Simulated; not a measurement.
# Simulated STM of Cr monolayer on Nb(110), started ferromagnetic, part 2 of 3

Aim: Tersoff-Hamann images and vacuum spectra of Cr monolayer on Nb(110), started ferromagnetic.

Plane-wave DFT, PBE, built-in PAW (the session's first sound run).

So far, work function, upper face (eV): step 2 (relaxation) 3.59.

In doubt: warnings of the run leave room for a lower electronic state, so energies may not be the lowest and differences between runs may mislead.

## (3) Images and spectra

This step: plane-wave DFT, PBE, built-in PAW; Tersoff-Hamann images.

In the Tersoff-Hamann model the current follows the density of the states between the Fermi level and the bias, at the tip's place. That density is a faint tail, so the mesh is dense, empty bands are added and converged tightly, and narrow windows give the spectrum.

Contents of input.yaml:

```yaml
crystal:
  lattice:
    - [4.6669047558, 0.0, 0.0]
    - [0.0, 3.3, 0.0]
    - [0.0, 0.0, 26.1203839893]
  atoms:
    - { symbol: Nb, position: [0.0, 0.0, 0.3254163493] }
    - { symbol: Nb, position: [0.5, 0.5, 0.3254163493] }
    - { symbol: Nb, position: [0.0, 0.5, 0.4147508851] }
    - { symbol: Nb, position: [0.5, 0.0, 0.4147508851] }
    - { symbol: Nb, position: [0.0, 0.0, 0.5045963118] }
    - { symbol: Nb, position: [0.5, 0.5, 0.5045963118] }
    - { symbol: Nb, position: [0.0, 0.5, 0.5947728568] }
    - { symbol: Nb, position: [0.5, 0.0, 0.5947728568] }
    - { symbol: Cr, position: [0.0, 0.0, 0.6714603658], spin: 3.0 }
    - { symbol: Cr, position: [0.5, 0.5, 0.6714603658], spin: 3.0 }
magnetization:
  spin_polarized: true
kpoints:
  mp_grid: { grid: [14, 18, 1] }
hamiltonian:
  xc: pbe
scf:
  occupations: { method: fermi_dirac, width: 0.05 }
  convergence: { dr2_threshold: 1.0e-09 }
  n_extra_bands: 22
efield:
  axis: 3
  dipole_correction: true
  ramp_position: 0.97
  ramp_width: 0.06
output:
  band_densities:
    - { e_range: [-0.1, 0] }
    - { e_range: [-0.5, 0] }
    - { e_range: [-1.0, 0] }
    - { e_range: [0, 0.1] }
    - { e_range: [0, 0.5] }
    - { e_range: [0, 1.0] }
    - { e_range: [-2.0, -1.8] }
    - { e_range: [-1.8, -1.6] }
    - { e_range: [-1.6, -1.4] }
    - { e_range: [-1.4, -1.2] }
    - { e_range: [-1.2, -1.0] }
    - { e_range: [-1.0, -0.8] }
    - { e_range: [-0.8, -0.6] }
    - { e_range: [-0.6, -0.4] }
    - { e_range: [-0.4, -0.2] }
    - { e_range: [-0.2, 0.0] }
    - { e_range: [0.0, 0.2] }
    - { e_range: [0.2, 0.4] }
    - { e_range: [0.4, 0.6] }
    - { e_range: [0.6, 0.8] }
    - { e_range: [0.8, 1.0] }
    - { e_range: [1.0, 1.2] }
    - { e_range: [1.2, 1.4] }
    - { e_range: [1.4, 1.6] }
    - { e_range: [1.6, 1.8] }
    - { e_range: [1.8, 2.0] }
  band_residual_tolerance: 0.0001
  dos: { projected: true, e_range: [-5, 4] }
  write_potential: true
  write_density: true
  volumetric_format: npy
```

On the command line:

```sh
$ dft run input.yaml --threads 4 --pin off --max-ram 6144MiB --backend cpu --events-out ev --progress --plain --runs-dir out
```

Numbers of over 12 decimals in the logs are rounded to 6 here.

Log:

```text
[...]
Crystal: 10 atoms, lattice volume = 402.274 Å³
Basis set: ecut = 420 eV, 7915 PW (Γ)
Bands: 88, of which v1, the nominal top of the filled ones, is band 66 counted from 1 (65 counted from 0)
Symmetry: 8 space group operations
k-points: 80 of 252
[...]
Starting moments: Σ|m| = 6 μB on 2 of 10 sites
[...]
SCF iter   1: F=—  HF=-43176.808003 eV  |F-HF|=—  |Δ(HF+E_count)|=         —  Δρ=6.13e-2 (↑6.13e-2 ↓2.94e-2)  dr2=1.46e2  dr2_m=2.43e0  M=2.835 μB ∫|m|=4.052 μB  β_m=0.57  ethr=3.10e-3  p=-0.000 e·Å  D=-4.60e-8 V/Å  ΔV_dip=0.00 eV  dr2_dipole=3.89e0  V_vac-E_F(+/−)=6.80/6.80 eV  ⟨swp⟩=9.0  Hψ=68337  notcnv=0  defer=87
[...]
SCF iter  21: F=-43168.223026 eV  HF=-43168.223026 eV  |F-HF|=1.16e-10  |Δ(HF+E_count)|=  6.55e-11  Δρ=2.64e-8 (↑2.56e-8 ↓2.64e-8)  dr2=5.67e-11  dr2_m=6.49e-13  M=5.513 μB ∫|m|=7.325 μB  ethr=1.00e-12  p=0.084 e·Å  D=3.78e-2 V/Å  ΔV_dip=-0.99 eV  dr2_dipole=2.93e-11  V_vac-E_F(+/−)=3.56/4.55 eV  ⟨swp⟩=15.8  Hψ=59749  notcnv=0
SCF 1 converged in 21 iterations: F = -43168.223026 eV  dr2 = 5.67e-11
[...]
SCF iter   1: F=—  HF=-43168.223026 eV  |F-HF|=—  |Δ(HF+E_count)|=         —  Δρ=2.62e-8 (↑2.50e-8 ↓2.62e-8)  dr2=5.68e-11  dr2_m=6.52e-13  M=5.513 μB ∫|m|=7.325 μB  ethr=1.00e-12  p=0.084 e·Å  D=3.78e-2 V/Å  ΔV_dip=-0.99 eV  dr2_dipole=2.96e-11  V_vac-E_F(+/−)=3.56/4.55 eV  ⟨swp⟩=1.5  Hψ=58662  notcnv=0
efield: sawtooth ramp at fractional position 0.9700 (kept from the solve that this one continues, or follows in the run), width 0.0600; the density the first Hamiltonian is built on has a dipole p = 0.084 e·Å; the dipole correction subtracts the counter field D = 3.78e-2 V/Å, which shifts the + side's vacuum level by -0.99 eV against the − side's; the planar-averaged density in the ramp window peaks in size at 5.8e-6 e/Å³
[...]
SCF iter   2: F=—  HF=-43168.223026 eV  |F-HF|=—  |Δ(HF+E_count)|=   1.64e-8  Δρ=4.00e-6 (↑4.00e-6 ↓1.60e-6)  dr2=2.21e-6  dr2_m=6.65e-9  M=5.513 μB ∫|m|=7.325 μB  β_m=0.30  ethr=1.00e-12  p=0.084 e·Å  D=3.78e-2 V/Å  ΔV_dip=-0.99 eV  dr2_dipole=1.25e-6  V_vac-E_F(+/−)=3.56/4.55 eV  ⟨swp⟩=4.8  Hψ=28032  notcnv=0
[...]
SCF iter   4: F=-43168.223026 eV  HF=-43168.223026 eV  |F-HF|=1.66e-9  |Δ(HF+E_count)|=   1.08e-8  Δρ=5.62e-7 (↑5.62e-7 ↓4.70e-7)  dr2=4.48e-10  dr2_m=9.56e-10  M=5.513 μB ∫|m|=7.325 μB  ethr=1.00e-12  p=0.084 e·Å  D=3.78e-2 V/Å  ΔV_dip=-0.99 eV  dr2_dipole=1.47e-10  V_vac-E_F(+/−)=3.56/4.55 eV  ⟨swp⟩=1.2  Hψ=35507  notcnv=0
SCF 2 converged in 4 iterations: F = -43168.223026 eV  dr2 = 4.48e-10
WARN: the run takes no state from an SCF towards the filling of the open d shells in which the orbitals that avoid the neighbouring atoms hold both spins ahead of the others, with the run's symmetry operations kept: the memory left no room for the minimisation of its SCF, so that no field was tried
[...]
NSCF: frozen V_eff on 14 k-points
[...]
SCF converged after 21 iterations
Magnetization: 5.5131 μB (68.7566 up, 63.2434 down)
Absolute magnetization: 7.3289 μB (∫|ρ↑−ρ↓|, with the PAW one-centre terms)
[...]
Per-site moments (μB) at R_I (Å): [(-0.00629351, 1.178877), (-0.00629351, 1.178877), (-0.018656, 1.178877), (-0.018656, 1.178877), (0.010629, 1.178877), (0.010629, 1.178877), (-0.271359, 1.070510), (-0.271359, 1.070510), (2.708275, 1.070510), (2.708275, 1.070510)]
Free energy (F): -43168.223026 eV
[...]
Internal energy: -43168.108287 eV  (E = F + TS)
E sigma→0 (E₀):  -43168.165656 eV
Entropy (-TS):   -0.114740 eV (-11.474 meV/atom)
Fermi energy:    5.319416 eV
Dipole field:    D = 0.037836 V/Å  (p = 0.084114 e·Å, saw-weighted, corrected)
Work function:   Φ+ = 3.5571 eV   Φ− = 4.5454 eV
[...]
--- Band table (eV; the first three rows and the last of 160) ---
  k-point 0 ↑: bands = [... 62 lower, 4.8778, 4.9121, 4.9735, 5.1794, 5.4027, 5.4605, 5.6700, 5.8126, ... 18 higher]
  k-point 1 ↑: bands = [... 62 lower, 4.8052, 4.8830, 5.0130, 5.1435, 5.4063, 5.4087, 5.5749, 5.6715, ... 18 higher]
  k-point 2 ↑: bands = [... 62 lower, 4.6849, 4.7890, 4.9934, 5.0334, 5.2819, 5.4025, 5.4228, 5.4535, ... 18 higher]
  k-point 79 ↓: bands = [... 62 lower, 5.8557, 5.8557, 6.1966, 6.1966, 6.3268, 6.3268, 7.3456, 7.3456, ... 18 higher]
--- Band densities, each state counted as filled ---
  window                                       electrons  max residual (eV)  cut levels
  e_range: [-0.1, 0]                 0.722222 + 0.619048             3.6e-6           0
  e_range: [-0.5, 0]                 3.936508 + 3.297619             3.6e-6           0
  e_range: [-1, 0]                   7.928571 + 7.115079             3.6e-6           0
  e_range: [0, 0.1]                  0.837302 + 0.484127             5.5e-6           0
  e_range: [0, 0.5]                  3.420635 + 3.305556             1.5e-5           0
  e_range: [0, 1]                    5.452381 + 6.063492             4.5e-5           0
  e_range: [-2, -1.8]                1.908730 + 0.507937             3.1e-6           0
  e_range: [-1.8, -1.6]              1.603175 + 1.226190             3.1e-6           0
  e_range: [-1.6, -1.4]              2.309524 + 1.912698             3.2e-6           0
  e_range: [-1.4, -1.2]              1.642857 + 1.698413             3.2e-6           0
  e_range: [-1.2, -1]                1.615079 + 1.055556             3.1e-6           0
  e_range: [-1, -0.8]                1.484127 + 1.333333             2.9e-6           0
  e_range: [-0.8, -0.6]              1.769841 + 1.682540             3.1e-6           0
  e_range: [-0.6, -0.4]              1.571429 + 1.575397             2.9e-6           0
  e_range: [-0.4, -0.2]              1.638889 + 1.230159             3.0e-6           0
  e_range: [-0.2, 0]                 1.464286 + 1.293651             3.6e-6           0
  e_range: [0, 0.2]                  1.753968 + 1.138889             1.1e-5           0
  e_range: [0.2, 0.4]                1.178571 + 1.484127             1.1e-5           0
  e_range: [0.4, 0.6]                0.992063 + 1.416667             4.4e-5           0
  e_range: [0.6, 0.8]                0.813492 + 0.996032             4.5e-5           0
  e_range: [0.8, 1]                  0.714286 + 1.027778             3.8e-5           0
  e_range: [1, 1.2]                  0.698413 + 0.785714             4.1e-5           0
  e_range: [1.2, 1.4]                0.912698 + 0.952381             3.9e-5           0
  e_range: [1.4, 1.6]                0.781746 + 0.928571             2.8e-5           0
  e_range: [1.6, 1.8]                0.801587 + 1.238095             3.8e-5           0
  e_range: [1.8, 2]                  0.694444 + 1.083333             4.4e-5           0
```

It took 5.5 min on 4 threads of Intel Xeon Platinum 8375C at 2.90GHz (Ice Lake), shared host; peak memory 5.3 GiB; 21 min of CPU time.

Reading the cycles: dr2 is the Hartree energy of the density residual (eV), the measure of convergence; HF is the Harris–Foulkes estimate of the energy, which meets the free energy F at convergence.

Numbers from this step:

```yaml
energy_at_zero_smearing: -43168.1657 eV
total_moment: 5.513 μB
work_function_upper_face: 3.557 eV
work_function_lower_face: 4.545 eV
dipole_along_the_normal: 0.08411 e·Å
decay_constant_at_minus_0p1_v: 1.085 Å⁻¹
decay_constant_at_minus_0p5_v: 1.034 Å⁻¹
decay_constant_at_minus_1_v: 1.061 Å⁻¹
decay_constant_at_plus_0p1_v: 0.9836 Å⁻¹
decay_constant_at_plus_0p5_v: 0.9435 Å⁻¹
decay_constant_at_plus_1_v: 0.9033 Å⁻¹
step_between_the_vacuum_levels: -0.9883 eV
```

Tip height over the top atom over a1 and a2. Constant current at the density 2.612e-04 e/Å^3, sample bias -0.5 V.

Ten even steps from '0' (2.95 Å) to '9' (3.06 Å):
```
9975310000013579
9875310000013578
8864211111112468
7764222222222467
6653223343322356
5543234555432345
4332235666532233
2222246777642222
1111246888642111
0001357898753100
0001357999753100
0001357999753100
0001357999753100
0001357898753100
1111246888642111
2222246777642222
4332235666532233
5543234555432345
6653223343322356
7764222222222467
8864211111112468
9875310000013578
9975310000013579
9975310000013579
```
Columns: a1 from 0 to 0.938; rows upwards: a2 from 0 to 0.958.

Tip height over the top atom over a1 and a2. Constant current at the density 4.242e-06 e/Å^3, sample bias -0.5 V, tip polarisation 0.4 along the up spin.

Ten even steps from '_' (4.993 Å) to '@' (5.010 Å):
```
@@@@##++::..__________..::++##@@
@@%%##++::..__________..::++##%%
%%%%##==::..............::==##%%
####++==::::::::::::::::::==++##
****++==::::::--==--::::::==++**
++====--::--====++====--::--====
==--::::::==++******++==::::::--
::::::::::==++######++==::::::::
........::==##%%%%%%##==::......
______..::++##%%@@%%##++::..____
______..::++##@@@@@@##++::..____
______..::++##@@@@@@##++::..____
______..::++##@@@@@@##++::..____
______..::++##%%@@%%##++::..____
........::==##%%%%%%##==::......
::::::::::==++######++==::::::::
==--::::::==++******++==::::::--
++====--::--====++====--::--====
****++==::::::--==--::::::==++**
####++==::::::::::::::::::==++##
%%%%##==::..............::==##%%
@@%%##++::..__________..::++##%%
@@@@##++::..__________..::++##@@
@@@@##++::..__________..::++##@@
```
Columns: a1 from 0 to 0.938; rows upwards: a2 from 0 to 0.958.

Tip height over the top atom over a1 and a2. Constant current at the density 4.267e-04 e/Å^3, sample bias -1 V.

Values in Å, 22 rows by 16 columns, each cell a mean:
```
3.041 3.038 3.028 3.014 2.997 2.982 2.970 2.963 2.961 2.963 2.970 2.982 2.997 3.014 3.028 3.038
3.036 3.033 3.024 3.011 2.997 2.983 2.974 2.968 2.966 2.968 2.974 2.983 2.997 3.011 3.024 3.033
3.029 3.026 3.019 3.008 2.996 2.986 2.979 2.975 2.974 2.975 2.979 2.986 2.996 3.008 3.019 3.026
3.020 3.018 3.012 3.004 2.996 2.990 2.986 2.985 2.985 2.985 2.986 2.990 2.996 3.004 3.012 3.018
3.009 3.008 3.004 2.999 2.995 2.994 2.994 2.996 2.997 2.996 2.994 2.994 2.995 2.999 3.004 3.008
2.997 2.996 2.995 2.994 2.995 2.998 3.003 3.007 3.008 3.007 3.003 2.998 2.995 2.994 2.995 2.996
2.986 2.986 2.987 2.990 2.996 3.003 3.011 3.017 3.019 3.017 3.011 3.003 2.996 2.990 2.987 2.986
2.975 2.976 2.980 2.986 2.996 3.008 3.018 3.026 3.028 3.026 3.018 3.008 2.996 2.986 2.980 2.976
2.967 2.969 2.974 2.983 2.997 3.011 3.024 3.033 3.035 3.033 3.024 3.011 2.997 2.983 2.974 2.969
2.962 2.964 2.970 2.982 2.997 3.014 3.028 3.037 3.040 3.037 3.028 3.014 2.997 2.982 2.970 2.964
2.959 2.962 2.969 2.981 2.997 3.014 3.029 3.039 3.042 3.039 3.029 3.014 2.997 2.981 2.969 2.962
2.961 2.963 2.970 2.982 2.997 3.014 3.028 3.038 3.041 3.038 3.028 3.014 2.997 2.982 2.970 2.963
2.966 2.968 2.974 2.983 2.997 3.011 3.024 3.033 3.036 3.033 3.024 3.011 2.997 2.983 2.974 2.968
2.974 2.975 2.980 2.986 2.996 3.008 3.018 3.026 3.029 3.026 3.018 3.008 2.996 2.986 2.980 2.975
2.985 2.985 2.986 2.990 2.996 3.004 3.012 3.018 3.020 3.018 3.012 3.004 2.996 2.990 2.986 2.985
2.997 2.996 2.994 2.994 2.995 2.999 3.004 3.008 3.009 3.008 3.004 2.999 2.995 2.994 2.994 2.996
3.008 3.007 3.003 2.998 2.995 2.994 2.995 2.996 2.998 2.996 2.995 2.994 2.995 2.998 3.003 3.007
3.019 3.017 3.011 3.003 2.996 2.990 2.987 2.986 2.986 2.986 2.987 2.990 2.996 3.003 3.011 3.017
3.028 3.026 3.018 3.008 2.996 2.986 2.980 2.976 2.975 2.976 2.980 2.986 2.996 3.008 3.018 3.026
3.035 3.033 3.024 3.011 2.997 2.983 2.974 2.969 2.967 2.969 2.974 2.983 2.997 3.011 3.024 3.033
3.040 3.037 3.028 3.014 2.997 2.982 2.970 2.964 2.962 2.964 2.970 2.982 2.997 3.014 3.028 3.037
3.042 3.039 3.029 3.014 2.997 2.981 2.969 2.962 2.959 2.962 2.969 2.981 2.997 3.014 3.029 3.039
```
Columns: a1 from 0 to 0.938; rows upwards: a2 from 0 to 0.958.

Tip height over the top atom over a1 and a2. Constant current at the density 4.765e-04 e/Å^3, sample bias -1 V, tip polarisation 0.4 along the up spin.

Values in Å, 22 rows by 16 columns, each cell a mean:
```
3.06 3.05 3.04 3.02 3.00 2.97 2.96 2.95 2.94 2.95 2.96 2.97 3.00 3.02 3.04 3.05
3.05 3.05 3.03 3.02 3.00 2.98 2.96 2.95 2.95 2.95 2.96 2.98 3.00 3.02 3.03 3.05
3.04 3.04 3.03 3.01 3.00 2.98 2.97 2.96 2.96 2.96 2.97 2.98 3.00 3.01 3.03 3.04
3.03 3.02 3.02 3.01 2.99 2.99 2.98 2.98 2.98 2.98 2.98 2.99 2.99 3.01 3.02 3.02
3.01 3.01 3.01 3.00 2.99 2.99 2.99 2.99 2.99 2.99 2.99 2.99 2.99 3.00 3.01 3.01
2.99 2.99 2.99 2.99 2.99 3.00 3.00 3.01 3.01 3.01 3.00 3.00 2.99 2.99 2.99 2.99
2.98 2.98 2.98 2.99 2.99 3.01 3.02 3.02 3.03 3.02 3.02 3.01 2.99 2.99 2.98 2.98
2.96 2.97 2.97 2.98 2.99 3.01 3.03 3.04 3.04 3.04 3.03 3.01 2.99 2.98 2.97 2.97
2.95 2.95 2.96 2.98 3.00 3.02 3.03 3.04 3.05 3.04 3.03 3.02 3.00 2.98 2.96 2.95
2.94 2.95 2.96 2.97 3.00 3.02 3.04 3.05 3.06 3.05 3.04 3.02 3.00 2.97 2.96 2.95
2.94 2.94 2.96 2.97 3.00 3.02 3.04 3.05 3.06 3.05 3.04 3.02 3.00 2.97 2.96 2.94
2.94 2.95 2.96 2.97 3.00 3.02 3.04 3.05 3.06 3.05 3.04 3.02 3.00 2.97 2.96 2.95
2.95 2.95 2.96 2.98 3.00 3.02 3.03 3.05 3.05 3.05 3.03 3.02 3.00 2.98 2.96 2.95
2.96 2.96 2.97 2.98 2.99 3.01 3.03 3.04 3.04 3.04 3.03 3.01 2.99 2.98 2.97 2.96
2.98 2.98 2.98 2.99 2.99 3.01 3.02 3.02 3.03 3.02 3.02 3.01 2.99 2.99 2.98 2.98
2.99 2.99 2.99 2.99 2.99 3.00 3.01 3.01 3.01 3.01 3.01 3.00 2.99 2.99 2.99 2.99
3.01 3.01 3.00 3.00 2.99 2.99 2.99 2.99 2.99 2.99 2.99 2.99 2.99 3.00 3.00 3.01
3.03 3.02 3.02 3.01 2.99 2.99 2.98 2.98 2.98 2.98 2.98 2.99 2.99 3.01 3.02 3.02
3.04 3.04 3.03 3.01 3.00 2.98 2.97 2.96 2.96 2.96 2.97 2.98 3.00 3.01 3.03 3.04
3.05 3.05 3.03 3.02 3.00 2.98 2.96 2.95 2.95 2.95 2.96 2.98 3.00 3.02 3.03 3.05
3.06 3.05 3.04 3.02 3.00 2.97 2.96 2.95 2.94 2.95 2.96 2.97 3.00 3.02 3.04 3.05
3.06 3.05 3.04 3.02 3.00 2.97 2.96 2.94 2.94 2.94 2.96 2.97 3.00 3.02 3.04 3.05
```
Columns: a1 from 0 to 0.938; rows upwards: a2 from 0 to 0.958.

Density over a1 and a2. Constant height 5 Å over the top atom, sample bias -1 V.

Ten even steps from '0' (6.08 × 1e-6 e/Å³) to '9' (6.19 × 1e-6 e/Å³):
```
9975420000024579
9875421000124578
8875421111124578
7765432222234567
6654433333334456
5544344555443445
3333445666544333
2223456777654322
1112457888754211
0012457898754210
0002457999754200
0002457999754200
0002457999754200
0012457898754210
1112457888754211
2223456777654322
3333445666544333
5544344555443445
6654433333334456
7765432222234567
8875421111124578
9875421000124578
9975420000024579
9975420000024579
```
Columns: a1 from 0 to 0.938; rows upwards: a2 from 0 to 0.958.

Table of local density of states 4 A over the top atom by energy, zero at the Fermi level; values in e/(Å³ eV):

| energy (eV) | mean over the cell | over the first top atom | over the second top atom | over Cr (atom 9) | over Nb (atom 7) |
| --- | --- | --- | --- | --- | --- |
| -1.90 | 4.3e-5 | 4.1e-5 | 4.1e-5 | 4.1e-5 | 4.4e-5 |
| -1.70 | 6.2e-5 | 6.0e-5 | 6.0e-5 | 6.0e-5 | 6.4e-5 |
| -1.50 | 7.8e-5 | 7.8e-5 | 7.8e-5 | 7.8e-5 | 7.6e-5 |
| -1.30 | 1.0e-5 | 9.9e-6 | 9.9e-6 | 9.9e-6 | 1.0e-5 |
| -1.10 | 2.5e-5 | 2.5e-5 | 2.5e-5 | 2.5e-5 | 2.5e-5 |
| -0.90 | 3.3e-5 | 3.2e-5 | 3.2e-5 | 3.2e-5 | 3.2e-5 |
| -0.70 | 4.3e-5 | 4.3e-5 | 4.3e-5 | 4.3e-5 | 4.2e-5 |
| -0.50 | 2.8e-5 | 2.9e-5 | 2.9e-5 | 2.9e-5 | 2.8e-5 |
| -0.30 | 6.6e-5 | 7.0e-5 | 7.0e-5 | 7.0e-5 | 6.3e-5 |
| -0.10 | 9.0e-5 | 9.5e-5 | 9.5e-5 | 9.5e-5 | 8.9e-5 |
| -0.05 | 6.3e-5 | 6.6e-5 | 6.6e-5 | 6.6e-5 | 6.2e-5 |
| 0.05 | 1.5e-4 | 1.6e-4 | 1.6e-4 | 1.6e-4 | 1.5e-4 |
| 0.10 | 1.4e-4 | 1.5e-4 | 1.5e-4 | 1.5e-4 | 1.4e-4 |
| 0.30 | 4.1e-4 | 4.1e-4 | 4.1e-4 | 4.1e-4 | 4.1e-4 |
| 0.50 | 6.1e-4 | 6.0e-4 | 6.0e-4 | 6.0e-4 | 6.1e-4 |
| 0.70 | 3.9e-4 | 3.9e-4 | 3.9e-4 | 3.9e-4 | 3.9e-4 |
| 0.90 | 5.0e-4 | 5.1e-4 | 5.1e-4 | 5.1e-4 | 5.0e-4 |
| 1.10 | 2.5e-4 | 2.6e-4 | 2.6e-4 | 2.6e-4 | 2.5e-4 |
| 1.30 | 4.0e-4 | 4.1e-4 | 4.1e-4 | 4.1e-4 | 3.9e-4 |
| 1.50 | 4.0e-4 | 4.2e-4 | 4.2e-4 | 4.2e-4 | 3.9e-4 |
| 1.70 | 3.7e-4 | 3.9e-4 | 3.9e-4 | 3.9e-4 | 3.6e-4 |
| 1.90 | 3.3e-4 | 3.5e-4 | 3.5e-4 | 3.5e-4 | 3.1e-4 |

Spin polarisation of the vacuum states at 4 A against energy, zero at the Fermi level:

| energy (eV) | mean over the cell | over the first top atom | over the second top atom | over Cr (atom 9) | over Nb (atom 7) |
| --- | --- | --- | --- | --- | --- |
| -1.90 | 0.966 | 0.961 | 0.961 | 0.961 | 0.970 |
| -1.70 | 0.985 | 0.983 | 0.983 | 0.983 | 0.984 |
| -1.50 | 0.973 | 0.971 | 0.971 | 0.971 | 0.972 |
| -1.30 | 0.612 | 0.588 | 0.588 | 0.588 | 0.581 |
| -1.10 | 0.773 | 0.772 | 0.772 | 0.772 | 0.760 |
| -0.90 | 0.482 | 0.497 | 0.497 | 0.497 | 0.450 |
| -0.70 | 0.551 | 0.566 | 0.566 | 0.566 | 0.524 |
| -0.50 | 0.0723 | 0.102 | 0.102 | 0.102 | 0.0375 |
| -0.30 | 0.186 | 0.227 | 0.227 | 0.227 | 0.141 |
| -0.10 | 0.0963 | 0.145 | 0.145 | 0.145 | 0.0626 |
| -0.05 | 0.345 | 0.398 | 0.398 | 0.398 | 0.307 |
| 0.05 | 0.754 | 0.766 | 0.766 | 0.766 | 0.740 |
| 0.10 | 0.728 | 0.743 | 0.743 | 0.743 | 0.713 |
| 0.30 | -0.378 | -0.363 | -0.363 | -0.363 | -0.396 |
| 0.50 | -0.302 | -0.281 | -0.281 | -0.281 | -0.324 |
| 0.70 | 0.176 | 0.207 | 0.207 | 0.207 | 0.149 |
| 0.90 | -0.213 | -0.204 | -0.204 | -0.204 | -0.222 |
| 1.10 | 0.379 | 0.394 | 0.394 | 0.394 | 0.385 |
| 1.30 | -0.111 | -0.102 | -0.102 | -0.102 | -0.114 |
| 1.50 | 0.0545 | 0.0491 | 0.0491 | 0.0491 | 0.0606 |
| 1.70 | -0.553 | -0.553 | -0.553 | -0.553 | -0.558 |
| 1.90 | -0.274 | -0.297 | -0.297 | -0.297 | -0.257 |

[end of part 2 of 3]

[Logs are printed without paths, hosts, clocks, repeated set-up lines and the standing remarks that a program may print on its own settings, such as how far it seeks lower states.]

[Hosts, paths, dates, database ids (printed as entryN), source tags and the programs' standing remarks are cut or masked in the printed files.]
